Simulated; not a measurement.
# Simulated STM of Ni monolayer on Al(100), started antiferromagnetic

What would an STM show on Ni monolayer on Al(100), started antiferromagnetic at several biases?

Method: plane-wave DFT, PBE, built-in PAW, in the first sound run; inputs show where later runs differ.

Most raw output is cut from this account.

**1. The structure**

The cell holds 10 atoms: 8 Al and 2 Ni. Its edges and angles: a = 4.050 Å, b = 4.050 Å, c = 25.100 Å, α = 90.0°, β = 90.0°, γ = 90.0°. Vacuum lies along c.

**2. Relaxation**

The structure is relaxed first, because levels and dipoles at a surface follow the positions of the outer atoms.

File input.yaml:

```yaml
crystal:
  lattice:
    - [4.05, 0.0, 0.0]
    - [0.0, 4.05, 0.0]
    - [0.0, 0.0, 25.1]
  atoms:
    - { symbol: Al, position: [0.0, 0.0, 0.3386454183] }
    - { symbol: Al, position: [0.5, 0.5, 0.3386454183] }
    - { symbol: Al, position: [0.0, 0.5, 0.4193227092] }
    - { symbol: Al, position: [0.5, 0.0, 0.4193227092] }
    - { symbol: Al, position: [0.0, 0.0, 0.5] }
    - { symbol: Al, position: [0.5, 0.5, 0.5] }
    - { symbol: Al, position: [0.0, 0.5, 0.5806772908] }
    - { symbol: Al, position: [0.5, 0.0, 0.5806772908] }
    - { symbol: Ni, position: [0.0, 0.0, 0.6613545817], spin: 3.0 }
    - { symbol: Ni, position: [0.5, 0.5, 0.6613545817], spin: -3.0 }
magnetization:
  spin_polarized: true
kpoints:
  mp_grid: { grid: [7, 7, 1] }
hamiltonian:
  xc: pbe
scf:
  occupations: { method: fermi_dirac, width: 0.1 }
  convergence: { dr2_threshold: 1.0e-08 }
efield:
  axis: 3
  dipole_correction: true
  ramp_position: 0.97
  ramp_width: 0.06
relax:
  f_tol: 0.015
  max_steps: 90
  constraints: [{ sites: [0, 1, 2, 3] }]
output:
  write_potential: true
  write_density: true
  volumetric_format: npy
```

Run with:

```
$ dft run input.yaml --threads 2 --pin off --max-ram 3072MiB --backend cpu --events-out ev --progress --plain --runs-dir out
```

Run time: 5.8 min. Hardware: 2 threads of Arm Neoverse N1, shared host; peak memory 0.76 GiB.

Relaxation path:

| step | energy less that of the first step (eV) | largest force component (eV/Å) |
| --- | --- | --- |
| 1 | 0.0000 | 1.7877 |
| 2 | -1.1515 | 1.4231 |
| 3 | -1.7175 | 0.3414 |
| 4 | -1.7766 | 0.1050 |
| 5 | -1.7798 | 0.0572 |
| 6 | -1.7807 | 0.0015 |

Forces are held to the 8 operations that the run works with; a distortion that breaks them can't arise in this run.

The atoms that moved most (Å):

| atom | dx | dy | dz | length |
| --- | --- | --- | --- | --- |
| Ni10 | 0.000 | 0.000 | -0.618 | 0.618 |
| Ni9 | 0.000 | 0.000 | -0.618 | 0.618 |
| Al7 | 0.000 | 0.000 | 0.122 | 0.122 |
| Al8 | 0.000 | 0.000 | 0.122 | 0.122 |
| Al6 | 0.000 | 0.000 | 0.058 | 0.058 |
| Al5 | 0.000 | 0.000 | 0.058 | 0.058 |

Final coordinates:

```cif
data_structure
_symmetry_space_group_name_H-M 'P 1'
_symmetry_Int_Tables_number 1
_cell_length_a 4.0500
_cell_length_b 4.0500
_cell_length_c 25.1000
_cell_angle_alpha 90.000
_cell_angle_beta 90.000
_cell_angle_gamma 90.000
_cell_volume 411.70
loop_
_atom_site_label
_atom_site_type_symbol
_atom_site_fract_x
_atom_site_fract_y
_atom_site_fract_z
_atom_site_occupancy
Al1 Al 0.00000 0.00000 0.33865 1
Al2 Al 0.50000 0.50000 0.33865 1
Al3 Al 0.00000 0.50000 0.41932 1
Al4 Al 0.50000 0.00000 0.41932 1
Al5 Al 0.00000 0.00000 0.50233 1
Al6 Al 0.50000 0.50000 0.50233 1
Al7 Al 0.00000 0.50000 0.58555 1
Al8 Al 0.50000 0.00000 0.58555 1
Ni9 Ni 0.00000 0.00000 0.63673 1
Ni10 Ni 0.50000 0.50000 0.63673 1
```

This step gave:

- energy at zero smearing: -15977.8810 eV
- work function, upper face: 4.271 eV
- dipole along the normal: -0.001174 e·Å

The relaxation took 6 steps and lowered the energy by 1.8 eV; the largest force on the free atoms ends at 0.0015 eV/Å.

The work function of the upper face is 4.27 eV.

**3. Band densities for the images**

This step: plane-wave DFT, PBE, built-in PAW; Tersoff-Hamann images.

In the Tersoff-Hamann model the current follows the density of the states between the Fermi level and the bias, at the tip's place. That density is a faint tail, so the mesh is dense, empty bands are added and converged tightly, and narrow windows give the spectrum.

File input.yaml:

```yaml
crystal:
  lattice:
    - [4.05, 0.0, 0.0]
    - [0.0, 4.05, 0.0]
    - [0.0, 0.0, 25.1]
  atoms:
    - { symbol: Al, position: [0.0, 0.0, 0.3386454183] }
    - { symbol: Al, position: [0.5, 0.5, 0.3386454183] }
    - { symbol: Al, position: [0.0, 0.5, 0.4193227092] }
    - { symbol: Al, position: [0.5, 0.0, 0.4193227092] }
    - { symbol: Al, position: [0.0, 0.0, 0.5023259176] }
    - { symbol: Al, position: [0.5, 0.5, 0.502325929] }
    - { symbol: Al, position: [0.0, 0.5, 0.5855510647] }
    - { symbol: Al, position: [0.5, 0.0, 0.5855510647] }
    - { symbol: Ni, position: [0.0, 0.0, 0.6367316973], spin: 3.0 }
    - { symbol: Ni, position: [0.5, 0.5, 0.6367316315], spin: -3.0 }
magnetization:
  spin_polarized: true
kpoints:
  mp_grid: { grid: [16, 16, 1] }
hamiltonian:
  xc: pbe
scf:
  occupations: { method: fermi_dirac, width: 0.05 }
  convergence: { dr2_threshold: 1.0e-09 }
  n_extra_bands: 22
efield:
  axis: 3
  dipole_correction: true
  ramp_position: 0.97
  ramp_width: 0.06
output:
  band_densities:
    - { e_range: [-0.3, 0] }
    - { e_range: [-1.0, 0] }
    - { e_range: [-2.0, 0] }
    - { e_range: [0, 0.3] }
    - { e_range: [0, 1.0] }
    - { e_range: [0, 2.0] }
    - { e_range: [-2.0, -1.8] }
    - { e_range: [-1.8, -1.6] }
    - { e_range: [-1.6, -1.4] }
    - { e_range: [-1.4, -1.2] }
    - { e_range: [-1.2, -1.0] }
    - { e_range: [-1.0, -0.8] }
    - { e_range: [-0.8, -0.6] }
    - { e_range: [-0.6, -0.4] }
    - { e_range: [-0.4, -0.2] }
    - { e_range: [-0.2, 0.0] }
    - { e_range: [0.0, 0.2] }
    - { e_range: [0.2, 0.4] }
    - { e_range: [0.4, 0.6] }
    - { e_range: [0.6, 0.8] }
    - { e_range: [0.8, 1.0] }
    - { e_range: [1.0, 1.2] }
    - { e_range: [1.2, 1.4] }
    - { e_range: [1.4, 1.6] }
    - { e_range: [1.6, 1.8] }
    - { e_range: [1.8, 2.0] }
  band_residual_tolerance: 0.0001
  dos: { projected: true, e_range: [-5, 4] }
  write_potential: true
  write_density: true
  volumetric_format: npy
```

The job ended after 17 min (2 threads; peak memory 2.1 GiB; 33 min of CPU time).

This step gave:

- energy at zero smearing: -15977.8692 eV
- work function, upper face: 4.242 eV
- work function, lower face: 4.263 eV
- dipole along the normal: 0.001837 e·Å
- decay constant at -0.3 V: 1.169 Å⁻¹
- decay constant at -1 V: 1.256 Å⁻¹
- decay constant at -2 V: 1.271 Å⁻¹
- decay constant at +0.3 V: 1.001 Å⁻¹
- decay constant at +1 V: 0.9896 Å⁻¹
- decay constant at +2 V: 0.9875 Å⁻¹
- step between the vacuum levels: -0.02027 eV

Tip height over the top atom over a1 and a2. Constant current at the density 3.544e-05 e/Å^3, sample bias +0.3 V.

Ten even steps from '0' (3.988 Å) to '9' (4.012 Å), each cell a mean:
```
999887654321000000012345678899
999877654322110001122345677899
888776554432211111223445567788
776666554433322222333445566667
555555555444444444444455555555
444444455555555555555555444444
333334445566667776666554443333
112233445567778887776554433221
001122345677888888877654322110
000112345678899999887654321100
000012345678899999887654321000
000012345678899999887654321000
001122345677899999877654322110
111223445567788888776554432211
222333445566667776666554433322
444444455555555555555555444444
555555555444444444444455555555
776666554443333333334445566667
887776554433221112233445567778
888877654322110001122345677888
999887654321100000112345678899
999887654321000000012345678899
```
Columns: a1 from 0 to 0.967; rows upwards: a2 from 0 to 0.967.

Tip height over the top atom over a1 and a2. Constant current at the density 2.208e-03 e/Å^3, sample bias +1 V.

Values in Å, 12 rows by 16 columns, each cell a mean:
```
2.57 2.56 2.54 2.52 2.49 2.46 2.44 2.42 2.42 2.43 2.45 2.48 2.50 2.53 2.55 2.57
2.55 2.54 2.53 2.51 2.49 2.47 2.46 2.45 2.44 2.45 2.46 2.48 2.50 2.52 2.54 2.55
2.51 2.51 2.50 2.50 2.49 2.49 2.49 2.49 2.49 2.49 2.49 2.49 2.50 2.50 2.51 2.51
2.47 2.47 2.48 2.49 2.50 2.51 2.52 2.52 2.53 2.52 2.51 2.50 2.49 2.48 2.47 2.47
2.43 2.44 2.46 2.48 2.50 2.53 2.55 2.56 2.56 2.55 2.54 2.52 2.49 2.47 2.45 2.43
2.41 2.42 2.45 2.47 2.51 2.53 2.56 2.57 2.57 2.57 2.55 2.52 2.49 2.46 2.43 2.42
2.42 2.43 2.45 2.48 2.50 2.53 2.55 2.57 2.57 2.56 2.54 2.52 2.49 2.46 2.44 2.42
2.44 2.45 2.46 2.48 2.50 2.52 2.54 2.55 2.55 2.54 2.53 2.51 2.49 2.47 2.46 2.45
2.49 2.49 2.49 2.49 2.50 2.50 2.51 2.51 2.51 2.51 2.50 2.50 2.49 2.49 2.49 2.49
2.53 2.52 2.51 2.50 2.49 2.48 2.47 2.47 2.47 2.47 2.48 2.49 2.50 2.51 2.52 2.52
2.56 2.55 2.54 2.52 2.49 2.47 2.45 2.43 2.43 2.44 2.46 2.48 2.50 2.53 2.55 2.56
2.57 2.57 2.55 2.52 2.49 2.46 2.43 2.42 2.41 2.42 2.45 2.47 2.51 2.53 2.56 2.57
```
Columns: a1 from 0 to 0.967; rows upwards: a2 from 0 to 0.967.

Tip height over the top atom over a1 and a2. Constant current at the density 1.257e-04 e/Å^3, sample bias -0.3 V.

Values in Å, 12 rows by 16 columns, each cell a mean:
```
2.61 2.60 2.57 2.53 2.48 2.43 2.39 2.35 2.34 2.37 2.41 2.46 2.51 2.55 2.59 2.61
2.58 2.57 2.55 2.52 2.48 2.45 2.42 2.40 2.40 2.41 2.43 2.47 2.50 2.53 2.56 2.57
2.52 2.51 2.51 2.50 2.49 2.48 2.48 2.48 2.48 2.48 2.48 2.48 2.49 2.50 2.51 2.52
2.45 2.45 2.46 2.48 2.50 2.51 2.53 2.54 2.54 2.54 2.52 2.51 2.49 2.47 2.46 2.45
2.37 2.39 2.42 2.46 2.50 2.54 2.57 2.59 2.59 2.58 2.56 2.53 2.48 2.44 2.40 2.38
2.33 2.36 2.40 2.45 2.51 2.56 2.59 2.61 2.62 2.60 2.58 2.54 2.48 2.43 2.38 2.34
2.34 2.37 2.41 2.46 2.51 2.55 2.59 2.61 2.61 2.60 2.57 2.53 2.48 2.43 2.39 2.35
2.40 2.41 2.43 2.47 2.50 2.53 2.56 2.57 2.58 2.57 2.55 2.52 2.48 2.45 2.42 2.40
2.48 2.48 2.48 2.48 2.49 2.50 2.51 2.52 2.52 2.51 2.51 2.50 2.49 2.48 2.48 2.48
2.54 2.54 2.52 2.51 2.49 2.47 2.46 2.45 2.45 2.45 2.46 2.48 2.50 2.51 2.53 2.54
2.59 2.58 2.56 2.53 2.48 2.44 2.40 2.38 2.37 2.39 2.42 2.46 2.50 2.54 2.57 2.59
2.62 2.60 2.58 2.54 2.48 2.43 2.38 2.34 2.33 2.36 2.40 2.45 2.51 2.56 2.59 2.61
```
Columns: a1 from 0 to 0.967; rows upwards: a2 from 0 to 0.967.

Tip height over the top atom over a1 and a2. Constant current at the density 4.949e-04 e/Å^3, sample bias -1 V.

Ten even steps from '0' (2.31 Å) to '9' (2.63 Å), each cell a mean:
```
999987765432100000123456778999
999887665432111011123456678899
888877655433222222233455677888
777766655444333333344455666777
666665555544444444444555556666
555555555555666666655555555555
333444455566777777766555444433
222333455667788888776655433322
111223456678899999887665432211
000123456778999999987765432100
000123456788999999988765432100
000123456778999999987765432100
011123456678899999887665432111
222233455677888888877655433222
333344455666777777766655444333
444444555556666666665555544444
666655555555555555555555555666
777766555444433333444455566777
888776655433322222333455667788
999887665432211111223456678899
999987765432100000123456778999
999988765432100000123456788999
```
Columns: a1 from 0 to 0.967; rows upwards: a2 from 0 to 0.967.

Density over a1 and a2. Constant height 4 Å over the top atom, sample bias +1 V, tip polarisation 0.4 along the up spin.

Ten even steps from '0' (1.27 × 1e-4 e/Å³) to '9' (1.33 × 1e-4 e/Å³), each cell a mean:
```
999887654321100000112345678899
998877654322100000122345677889
888776654332211111223345667788
776666554433332223333445566667
555555554444444444444445555555
444444445555555555555554444444
333334445556666666665554443333
112223445566777877766554432221
001122345677889998877654322110
000112345678899999887654321100
000012345678899999887654321000
000112345678899999887654321100
000122345677889998877654322100
111223345667788888776654332211
223333445566667776666554433332
444444445555555555555554444444
555555555444444444444455555555
666665554443333333334445556666
877766554432221112223445566777
998877654322110001122345677889
999887654321100000112345678899
999887654321000000012345678899
```
Columns: a1 from 0 to 0.967; rows upwards: a2 from 0 to 0.967.

Table of local density of states 4 A over the top atom by energy, zero at the Fermi level; values in e/(Å³ eV):

| energy (eV) | mean over the cell | over the first top atom | over the second top atom | over Ni (atom 9) | over Al (atom 7) |
| --- | --- | --- | --- | --- | --- |
| -1.90 | 8.5e-7 | 4.5e-7 | 4.5e-7 | 4.5e-7 | 1.3e-6 |
| -1.70 | 4.1e-6 | 3.4e-6 | 3.4e-6 | 3.4e-6 | 4.8e-6 |
| -1.50 | 3.4e-5 | 3.3e-5 | 3.3e-5 | 3.3e-5 | 3.5e-5 |
| -1.30 | 3.7e-5 | 3.9e-5 | 3.9e-5 | 3.9e-5 | 3.6e-5 |
| -1.10 | 2.1e-5 | 2.2e-5 | 2.2e-5 | 2.2e-5 | 1.9e-5 |
| -0.90 | 1.3e-5 | 1.4e-5 | 1.4e-5 | 1.4e-5 | 1.2e-5 |
| -0.70 | 1.3e-5 | 1.4e-5 | 1.4e-5 | 1.4e-5 | 1.1e-5 |
| -0.50 | 1.1e-5 | 1.3e-5 | 1.3e-5 | 1.3e-5 | 9.5e-6 |
| -0.30 | 8.1e-6 | 8.9e-6 | 8.9e-6 | 8.9e-6 | 7.4e-6 |
| -0.10 | 1.4e-5 | 1.4e-5 | 1.4e-5 | 1.4e-5 | 1.3e-5 |
| 0.10 | 1.7e-4 | 1.8e-4 | 1.8e-4 | 1.8e-4 | 1.7e-4 |
| 0.30 | 6.9e-5 | 7.1e-5 | 7.1e-5 | 7.1e-5 | 6.7e-5 |
| 0.50 | 1.5e-4 | 1.5e-4 | 1.5e-4 | 1.5e-4 | 1.4e-4 |
| 0.70 | 1.4e-4 | 1.5e-4 | 1.5e-4 | 1.5e-4 | 1.4e-4 |
| 0.90 | 1.2e-4 | 1.2e-4 | 1.2e-4 | 1.2e-4 | 1.2e-4 |
| 1.10 | 8.5e-5 | 8.8e-5 | 8.8e-5 | 8.8e-5 | 8.3e-5 |
| 1.30 | 1.5e-4 | 1.5e-4 | 1.5e-4 | 1.5e-4 | 1.4e-4 |
| 1.50 | 1.4e-4 | 1.5e-4 | 1.5e-4 | 1.5e-4 | 1.3e-4 |
| 1.70 | 2.0e-5 | 2.5e-5 | 2.5e-5 | 2.5e-5 | 1.5e-5 |
| 1.90 | 7.5e-5 | 7.9e-5 | 7.9e-5 | 7.9e-5 | 7.0e-5 |

Table of spin polarisation of the vacuum states at 4 A by energy, zero at the Fermi level:

| energy (eV) | mean over the cell | over the first top atom | over the second top atom | over Ni (atom 9) | over Al (atom 7) |
| --- | --- | --- | --- | --- | --- |
| -1.90 | 1.6e-7 | -5.0e-7 | -4.9e-7 | -5.0e-7 | 4.1e-7 |
| -1.70 | -7.1e-8 | 1.5e-6 | -1.5e-6 | 1.5e-6 | -5.2e-8 |
| -1.50 | -2.1e-7 | -9.6e-9 | -6.5e-7 | -9.6e-9 | -9.5e-8 |
| -1.30 | -1.3e-7 | -1.1e-7 | -3.7e-7 | -1.1e-7 | -1.7e-8 |
| -1.10 | -1.0e-7 | -4.3e-7 | 2.1e-7 | -4.3e-7 | -1.3e-7 |
| -0.90 | -1.2e-7 | 2.0e-7 | -2.0e-7 | 2.0e-7 | -2.2e-7 |
| -0.70 | -3.6e-8 | -1.4e-6 | 1.7e-6 | -1.4e-6 | -2.8e-7 |
| -0.50 | -1.5e-7 | 3.0e-6 | -3.6e-6 | 3.0e-6 | 6.7e-8 |
| -0.30 | -1.8e-8 | 1.8e-7 | 2.2e-7 | 1.8e-7 | -3.0e-8 |
| -0.10 | -1.5e-7 | 9.0e-9 | -2.9e-7 | 9.0e-9 | -2.7e-7 |
| 0.10 | -3.4e-7 | -3.7e-7 | -4.1e-7 | -3.7e-7 | -2.8e-7 |
| 0.30 | -1.7e-6 | -1.0e-6 | -9.3e-7 | -1.0e-6 | -2.4e-6 |
| 0.50 | -2.7e-6 | -4.7e-6 | -4.3e-6 | -4.7e-6 | -7.1e-7 |
| 0.70 | 5.5e-7 | -8.7e-9 | 1.9e-6 | -8.7e-9 | 1.3e-7 |
| 0.90 | -1.4e-6 | -2.7e-6 | -1.5e-6 | -2.7e-6 | -8.5e-7 |
| 1.10 | 6.2e-7 | 1.4e-7 | 2.0e-6 | 1.4e-7 | 1.4e-7 |
| 1.30 | 6.2e-8 | -3.7e-7 | 4.3e-7 | -3.7e-7 | -4.9e-8 |
| 1.50 | 4.4e-7 | 4.0e-7 | 7.2e-7 | 4.0e-7 | 2.2e-7 |
| 1.70 | -1.9e-7 | -1.3e-6 | 4.9e-7 | -1.3e-6 | 2.8e-7 |
| 1.90 | -4.2e-7 | -5.9e-8 | -9.5e-7 | -5.9e-8 | -3.0e-7 |

States from -2 to 0 eV. The planar mean of the window's density by height over the top atom:

| height over the top atom (Å) | planar mean of the window's density (e/Å³) |
| --- | --- |
| 1.50 | 0.0170 |
| 1.75 | 0.00915 |
| 2.00 | 0.00484 |
| 2.25 | 0.00257 |
| 2.50 | 0.00138 |
| 2.75 | 7.3e-4 |
| 3.00 | 3.9e-4 |
| 3.25 | 2.1e-4 |
| 3.50 | 1.1e-4 |
| 3.75 | 5.9e-5 |
| 4.00 | 3.1e-5 |
| 4.25 | 1.6e-5 |
| 4.50 | 8.7e-6 |
| 4.75 | 4.6e-6 |
| 5.00 | 2.4e-6 |
| 5.25 | 1.3e-6 |
| 5.50 | 6.8e-7 |
| 5.75 | 3.6e-7 |
| 6.00 | 1.9e-7 |
| 6.25 | 1.0e-7 |
| 6.50 | 5.5e-8 |
| 6.75 | 3.0e-8 |
| 7.00 | 1.6e-8 |
| 7.25 | 8.8e-9 |

Projected DOS per atom over height of the atomic layer and energy from the Fermi level. Layers: Al2 Al2 Al2 Al2 Ni2 from below.

Ten even steps from '0' (0.1 states/eV) to '9' (8.1 states/eV), each cell a mean:
```
00000
00000
00000
00000
00000
00000
00000
00000
00000
00000
00000
00002
00009
00005
00002
00002
00001
00000
00000
00000
00000
00000
```
Columns: height of the atomic layer (Å) from 8.5 to 16.0 (not evenly spaced); rows upwards: energy from the Fermi level (eV) from -4.97 to 3.92.

Band density in the ca plane at fractional y = 0.000, with atoms of Al and Ni within 0.2 Å of it.

Values in Å⁻³, 6 rows by 16 columns, each cell a mean:
```
0.01 0.00 0.01 0.01 0.01 0.00 0.01 0.00 0.09 0.04 0.00 0.00 0.00 0.00 0.00 0.00
0.01 0.01 0.01 0.01 0.01 0.01 0.01 0.00 0.00 0.00 0.00 0.00 0.00 0.00 0.00 0.00
0.00 0.00 0.01 0.00 0.01 0.01 0.01 0.00 0.00 0.00 0.00 0.00 0.00 0.00 0.00 0.00
0.00 0.01 0.01 0.01 0.01 0.01 0.01 0.00 0.00 0.00 0.00 0.00 0.00 0.00 0.00 0.00
0.01 0.01 0.01 0.01 0.01 0.01 0.01 0.00 0.01 0.01 0.00 0.00 0.00 0.00 0.00 0.00
0.01 0.00 0.01 0.01 0.01 0.00 0.01 0.00 0.18 0.07 0.00 0.00 0.00 0.00 0.00 0.00
```
Columns run along c (16.0 Å, from fractional 0.29 to 0.93 of the cell), rows up along a (4.0 Å). Atoms in or near the plane, at fractional coordinates: Al at (0.34, 0.00), Al at (0.42, 0.50), Al at (0.50, 0.00), Al at (0.59, 0.50), Ni at (0.64, 0.00).

Band density in the ca plane at fractional y = 0.000, with atoms of Al and Ni within 0.2 Å of it.

Ten steps, logarithmic in the rise over the least value, from '0' (0.0 Å⁻³) to '9' (3.7 Å⁻³), each cell a mean:
```
11100011000111000100014786310000000000000000
01110111100111011100001342100000000000000000
01111111111111111110000111000000000000000000
00000011101110001111000000000000000000000000
00000011000110001110000000000000000000000000
00000010000110001110000000000000000000000000
00000011000110001110000000000000000000000000
00111111111111111110000110000000000000000000
01111111111111111110001232100000000000000000
11100111000111001100012564210000000000000000
11000011000110000100025897410000000000000000
```
Columns run along c (16.0 Å, from fractional 0.29 to 0.93 of the cell), rows up along a (4.0 Å). Atoms in or near the plane, at fractional coordinates: Al at (0.34, 0.00), Al at (0.42, 0.50), Al at (0.50, 0.00), Al at (0.59, 0.50), Ni at (0.64, 0.00).

Band density in the ca plane at fractional y = 0.000, with atoms of Al and Ni within 0.2 Å of it.

Ten steps, logarithmic in the rise over the least value, from '0' (0 Å⁻³) to '9' (17 Å⁻³), each cell a mean:
```
00000000000000000000014786210000000000000000
00000000000000000000012443100000000000000000
00000000000000000000001111000000000000000000
00000000000000000000000000000000000000000000
00000000000000000000000000000000000000000000
00000000000000000000000000000000000000000000
00000000000000000000000000000000000000000000
00000000000000000000000010000000000000000000
00000000000000000000001232100000000000000000
00000000000000000000013664200000000000000000
00000000000000000000014897310000000000000000
```
Columns run along c (16.0 Å, from fractional 0.29 to 0.93 of the cell), rows up along a (4.0 Å). Atoms in or near the plane, at fractional coordinates: Al at (0.34, 0.00), Al at (0.42, 0.50), Al at (0.50, 0.00), Al at (0.59, 0.50), Ni at (0.64, 0.00).

By hand: a state at energy E under a flat barrier decays with κ = 0.512 √(barrier in eV) Å⁻¹. For the window at +0.3 V the mean barrier is 4.24 − (+0.15) = 4.09 eV, so κ = 1.04 Å⁻¹ for states at the zone centre; the fit gives 1.00 Å⁻¹. It is smaller, as where the barrier has not reached its full height so near the surface.

Over the biases and setpoints the corrugation runs from 0.024 to 0.32 Å.

**4. The same run with other settings**

A run with a changed input: it repeats the earlier run that gave the images with kpoints.mp_grid.grid from [16, 16, 1] to [4, 4, 1]; its output block differs too.

input.yaml, the sections that differ from step 3:

```yaml
kpoints:
  mp_grid: { grid: [4, 4, 1] }
output:
  band_densities: [{ e_range: [-1.0, 0] }, { e_range: [0, 1.0] }]
  write_potential: true
  write_density: true
  volumetric_format: npy
# crystal, magnetization, hamiltonian, scf, efield: as in step 3
```

The job ended after 2 min (2 threads; peak memory 0.76 GiB).

| quantity | this run | earlier run | difference |
| --- | --- | --- | --- |
| work function, upper face (eV) | 4.300 | 4.242 | 0.057 |
| work function, lower face (eV) | 4.223 | 4.263 | -0.039 |
| dipole along the normal (e·Å) | -0.006928 | 0.001837 | -0.0088 |
| decay constant at -1 V (Å⁻¹) | 1.057 | 1.256 | -0.20 |
| corrugation at -1 V, setpoint from 2.5 Å (Å) | 0.2471 | 0.3223 | -0.075 |
| corrugation at -1 V, setpoint from 2.5 Å, polarised tip (Å) | 0.2471 | 0.3223 | -0.075 |
| decay constant at +1 V (Å⁻¹) | 1.000 | 0.9896 | 0.011 |
| corrugation at +1 V, setpoint from 2.5 Å (Å) | 0.1731 | 0.1676 | 0.0055 |

What moves beyond 0.01 in its unit (for the dipole 0.5 % and 5e-5 e·Å, for corrugations under 0.1 Å a tenth of their size): dipole along the normal (-0.00877 e·Å), decay constant at -1 V (-0.199 Å⁻¹), corrugation at -1 V, setpoint from 2.5 Å, polarised tip (-0.0753 Å), corrugation at -1 V, setpoint from 2.5 Å (-0.0753 Å) and work function, upper face (+0.0573 eV), among others.

The change shows in the results, which are not taken further.

[end of part 1 of 2]

[Logs are printed without paths, hosts, clocks, repeated set-up lines and the standing remarks that a program may print on its own settings, such as how far it seeks lower states.]

[Hosts, paths, dates, database ids (printed as entryN), source tags and the programs' standing remarks are cut or masked in the printed files.]
